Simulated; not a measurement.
# SnS2 monolayer (1T): modes against biaxial strain in the plane of the sheet, part 2 of 2

Aim: how do the optical modes of SnS2 monolayer (1T) shift and split under this strain?

DFT PBE, scalar-relativistic, plane waves, PAW; PAW set soft_1.

So far, highest optical mode at the zone centre (no LO-TO term) (cm⁻¹): step 5 (zone-centre response at rest) 343; step 7 (strain 5 %) 308.

## 8. A member of the series: biaxial strain of -3 % in the plane of the sheet

The cell takes a biaxial strain of -3 % in the plane of the sheet. The cell is held, and the atoms relax in it.

input.yaml reads:

```yaml
crystal:
  lattice:
    - [3.5904314562, 0.0, 0.0]
    - [-1.7952157281, 3.1094048516, 0.0]
    - [0.0, 0.0, 29.504]
  atoms:
    - { symbol: Sn, position: [0.0, 0.0, 0.3389370933] }
    - { symbol: S, position: [0.3333333333, 0.6666666667, 0.3899028896] }
    - { symbol: S, position: [0.6666666667, 0.3333333333, 0.287971297] }
  periodic: [true, true, false]
kpoints:
  mp_grid: { grid: [9, 9, 1] }
hamiltonian:
  xc: pbe
  pseudopotentials: { kind: paw, paw: { folder: soft_1 } }
scf:
  occupations: { method: fixed }
output:
  forces: true
  stress: true
  eigenvalues: true
relax:
  adjacent_minimum: "off"
  f_tol: 0.001
  max_steps: 60
```

Command:

```console
$ dft run input.yaml --threads 4 --pin off --max-ram 16384MiB --backend cpu --events-out ev --progress --plain --runs-dir out
```

It took 5.5 s on 4 threads of Arm Neoverse V2, shared host; peak memory 0.55 GiB; 20 s of CPU time.

Relaxation path:

| step | energy less that of the first step (eV) | largest force component (eV/Å) |
| --- | --- | --- |
| 1 | 0.0000 | 0.1457 |
| 2 | 0.0003 | 0.1570 |
| 3 | -0.0018 | 0.0024 |
| 4 | -0.0018 | 0.0041 |
| 5 | -0.0018 | 0.0000 |

Relaxation steps 2, 4 were tried and not accepted.

Forces are held to the 12 operations that the run works with; a distortion that breaks them can't arise in this run.

The atoms that moved most (Å):

| atom | dx | dy | dz | length |
| --- | --- | --- | --- | --- |
| S3 | 0.000 | 0.000 | -0.013 | 0.013 |
| S2 | 0.000 | 0.000 | 0.013 | 0.013 |

The relaxed structure:

```cif
data_structure
_symmetry_space_group_name_H-M 'P 1'
_symmetry_Int_Tables_number 1
_cell_length_a 3.5904
_cell_length_b 3.5904
_cell_length_c 29.5040
_cell_angle_alpha 90.000
_cell_angle_beta 90.000
_cell_angle_gamma 120.000
_cell_volume 329.39
loop_
_atom_site_label
_atom_site_type_symbol
_atom_site_fract_x
_atom_site_fract_y
_atom_site_fract_z
_atom_site_occupancy
Sn1 Sn 0.00000 0.00000 0.33894 1
S2 S 0.33333 0.66667 0.39033 1
S3 S 0.66667 0.33333 0.28755 1
```

This step gave:

- gap on the k-mesh: 1.546 eV
- area per atom: 3.721 Å²

The largest force component left is 0.045 meV/Å.

## 9. Modes of this member: biaxial strain of -3 % in the plane of the sheet

The zone-centre modes follow for biaxial strain of -3 % in the plane of the sheet.

input.yaml, the sections that differ from step 8:

```yaml
crystal:
  lattice:
    - [3.5904314562, 0.0, 0.0]
    - [-1.7952157281, 3.1094048516, 0.0]
    - [0.0, 0.0, 29.504]
  atoms:
    - { symbol: Sn, position: [0.0, 0.0, 0.3389370933] }
    - { symbol: S, position: [0.3333333333, 0.6666666667, 0.3903284857] }
    - { symbol: S, position: [0.6666666667, 0.3333333333, 0.2875457009] }
  periodic: [true, true, false]
output:
  eigenvalues: true
phonons:
  method: dfpt
# kpoints, hamiltonian, scf: as in step 8
# relax: removed
```

Elapsed: 24 s, on 4 threads; peak memory 0.93 GiB; 89 s of CPU time.

This step gave:

| Quantity | Value |
| --- | --- |
| sum-rule residual before enforcement | 2.97e-4 eV/Å² |
| highest optical mode at the zone centre (no LO-TO term) | 364.2 cm⁻¹ |
| lowest optical zone-centre mode | 190.6 cm⁻¹ |

Without the LO-TO term. Patterns of degenerate modes are one choice out of their space. The modes at Γ (shares of kinetic energy by element, %):

| mode | frequency (cm⁻¹) | symmetry | Sn % | S % |
| --- | --- | --- | --- | --- |
| 1 | 0.0 | acoustic | 65 | 35 |
| 2 | 0.0 | acoustic | 65 | 35 |
| 3 | 0.0 | acoustic | 65 | 35 |
| 4 | 190.6 | Eg | 0 | 100 |
| 5 | 190.6 | Eg | 0 | 100 |
| 6 | 206.4 | Eu | 35 | 65 |
| 7 | 206.4 | Eu | 35 | 65 |
| 8 | 312.1 | A1g | 0 | 100 |
| 9 | 364.2 | A2u | 35 | 65 |

The lowest optical mode is real, 191 cm⁻¹, and the highest lies at 364.2 cm⁻¹.

Between step 5 and this run (strain -3 %) the value for the highest optical mode at the zone centre (no LO-TO term) moves from 343 cm⁻¹ to 364 cm⁻¹ (+6 %).

## 10. All members side by side

The members are set side by side, also those not shown above.

Energies are extrapolated to zero smearing, and E0 is that at rest; the cell is clamped and the atoms are relaxed. State of the crystal along the series:

| strain (%) | E - E0 (meV/atom) | gap on mesh (eV) |
| --- | --- | --- |
| -3 | 20.67 | 1.546 |
| -2 | 8.945 | 1.58 |
| -1 | 2.177 | 1.61 |
| 0 | 0 | 1.637 |
| 1 | 2.078 | 1.66 |
| 2 | 8.086 | 1.674 |
| 3 | 17.72 | 1.655 |
| 4 | 30.69 | 1.594 |
| 5 | 46.73 | 1.534 |

Optical modes are counted from below at rest and tracked from member to member by their patterns, and modes that stay within 0.3 cm⁻¹ of each other stand once; labels, where given, are those at rest; the cell is clamped and the atoms are relaxed. Optical modes along the series:

| strain (%) | optical mode 1 Eg (cm⁻¹) | optical mode 2 Eu (cm⁻¹) | optical mode 3 A1g (cm⁻¹) | optical mode 4 A2u (cm⁻¹) |
| --- | --- | --- | --- | --- |
| -3 | 190.6 | 206.4 | 312.1 | 364.2 |
| -2 | 189.3 | 202.5 | 306.6 | 357.1 |
| -1 | 188.2 | 198.3 | 300.8 | 350.1 |
| 0 | 187.2 | 193.9 | 294.9 | 343.1 |
| 1 | 186.3 | 189.4 | 288.9 | 336.1 |
| 2 | 185.6 | 184.7 | 282.7 | 329.1 |
| 3 | 185.2 | 179.8 | 276.3 | 322.2 |
| 4 | 184.9 | 174.8 | 269.7 | 315.2 |
| 5 | 184.8 | 169.6 | 262.9 | 308.2 |

Value and slope at zero strain of a cubic (a lower polynomial where under five rows exist) through the rows within 2 % of rest. Slopes at rest:

| mode | frequency (cm⁻¹) | shift per percent of strain (cm⁻¹) |
| --- | --- | --- |
| optical mode 1 Eg | 187.2 | -0.92 |
| optical mode 2 Eu | 193.9 | -4.44 |
| optical mode 3 A1g | 294.9 | -5.96 |
| optical mode 4 A2u | 343.1 | -6.98 |

## 11. Results

| Property | Result |
| --- | --- |
| members | 9 |
| highest optical mode at the zone centre (no LO-TO term), at rest | 343.1 cm⁻¹ |
| optical mode 1 Eg, shift per percent | -0.92 cm⁻¹ |
| optical mode 2 Eu, shift per percent | -4.44 cm⁻¹ |
| optical mode 3 A1g, shift per percent | -5.96 cm⁻¹ |
| optical mode 4 A2u, shift per percent | -6.98 cm⁻¹ |

In words: The fastest shift in the table of slopes is -7.0 cm⁻¹ for each percent (optical mode 4 A2u). These are harmonic frequencies at zero temperature: anharmonic shifts, linewidths and thermal expansion are left out. Spin-orbit coupling is left out, which can matter for the heavy elements here. The starting cell was built on a prototype and not taken from a measurement. Only the zone centre was solved, so an instability at another wavevector cannot show here. In a sheet the LO-TO splitting vanishes at the zone centre, so no such term is missing here.

[Logs are printed without paths, hosts, clocks, repeated set-up lines and the standing remarks that a program may print on its own settings, such as how far it seeks lower states.]

[Hosts, paths, dates, database ids (printed as entryN), source tags and the programs' standing remarks are cut or masked in the printed files.]
